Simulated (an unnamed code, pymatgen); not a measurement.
# Powder pattern of TiB₆

```cif
data_sample
_cell_length_a 4.05389
_cell_length_b 4.05389
_cell_length_c 4.05389
_cell_angle_alpha 90.0000
_cell_angle_beta 90.0000
_cell_angle_gamma 90.0000
_space_group_name_H-M_alt 'Pm-3m'
_space_group_IT_number 221
loop_
_space_group_symop_operation_xyz
  'x,y,z'
  '-x,-y,-z'
  '-y,x,z'
  'y,-x,-z'
  '-x,-y,z'
  'x,y,-z'
  'y,-x,z'
  '-y,x,-z'
  'x,-y,-z'
  '-x,y,z'
  '-y,-x,-z'
  'y,x,z'
  '-x,y,-z'
  'x,-y,z'
  'y,x,-z'
  '-y,-x,z'
  'z,x,y'
  '-z,-x,-y'
  'z,-y,x'
  '-z,y,-x'
  'z,-x,-y'
  '-z,x,y'
  'z,y,-x'
  '-z,-y,x'
  '-z,x,-y'
  'z,-x,y'
  '-z,-y,-x'
  'z,y,x'
  '-z,-x,y'
  'z,x,-y'
  '-z,y,x'
  'z,-y,-x'
  'y,z,x'
  '-y,-z,-x'
  'x,z,-y'
  '-x,-z,y'
  '-y,z,-x'
  'y,-z,x'
  '-x,z,y'
  'x,-z,-y'
  '-y,-z,x'
  'y,z,-x'
  '-x,-z,-y'
  'x,z,y'
  'y,-z,-x'
  '-y,z,x'
  'x,-z,y'
  '-x,z,-y'
loop_
_atom_site_label
_atom_site_type_symbol
_atom_site_fract_x
_atom_site_fract_y
_atom_site_fract_z
_atom_site_occupancy
  Ti1 Ti 0.000000 0.000000 0.000000 1
  B1 B 0.500000 0.500000 0.80201 1
```

A made-up structure: cell and coordinates come from a PBE relaxation of a made-up starting structure.

Q: Which lines appear with neutrons of λ = 1.225 Å (absorption by B left out) between 5° and 90°, and how strong are they (lines of intensity 1 or more; isotropic B of 0.84 Å² (Ti) and 0.89 Å² (B))?

```tsv
2θ (°)	d (Å)	I	hkl
17.380	4.0539	100.0	100
30.341	2.3405	4.4	111
35.177	2.0269	4.6	200
43.443	1.6550	47.9	211
50.598	1.4333	4.7	220
53.907	1.3513	49.4	221, 300
57.082	1.2820	12.3	310
60.147	1.2223	2.1	311
63.120	1.1703	17.5	222
66.017	1.1243	12.2	320
68.850	1.0834	4.5	321
74.365	1.0135	4.8	400
77.065	0.9832	8.6	410, 322
79.736	0.9555	14.5	330, 411
82.384	0.9300	11.8	331
87.637	0.8846	2.1	421
```

The strongest lines are 100 at 17.38°, 221+300 at 53.91° and 211 at 43.44°. These are simulated lines (pymatgen; kinematic powder neutron diffraction, constant wavelength, bound coherent scattering lengths of natural elements, Lorentz factor 1/(sin² θ cos θ), nuclear scattering alone).

Intensity goes as |F|² × multiplicity × Lorentz factor, with F = Σ b exp(−B s²) × Σ exp 2πi(hx + ky + lz) over the elements, s = sin θ/λ (b in fm):

| hkl | s (Å⁻¹) | Ti: b·T × phase sum | B: b·T × phase sum | abs F | m | L | I |
| --- | --- | --- | --- | --- | --- | --- | --- |
| 100 | 0.123 | -3.39 × (1.00) | 5.23 × (-3.36) | 21.0 | 6 | 44.3 | 100.0 |
| 400 | 0.493 | -2.80 × (1.00) | 4.27 × (4.52) | 16.5 | 6 | 3.4 | 4.8 |
| 320 | 0.445 | -2.91 × (1.00) | 4.44 × (-2.07) | 12.1 | 24 | 4.0 | 12.2 |

For 100, |F| is 60 % of what all atoms in phase would give; for 320 it is 41 %.

Wall times of the underlying runs (TiB6), all on 4 threads of AMD EPYC 9B45 (Zen 5), shared host:

| program | run | level | atoms | k-mesh | cutoff | wall time |
| --- | --- | --- | --- | --- | --- | --- |
| pymatgen | neutron powder pattern | – | – | – | – | 0.78 s |
| unnamed code | cell relaxation | PBE | 7 | 6×6×6 | 420 eV | 1.8 s |

[Logs are printed without paths, hosts, clocks, repeated set-up lines and the standing remarks that a program may print on its own settings, such as how far it seeks lower states.]

[A formula made up here can match a known compound.]
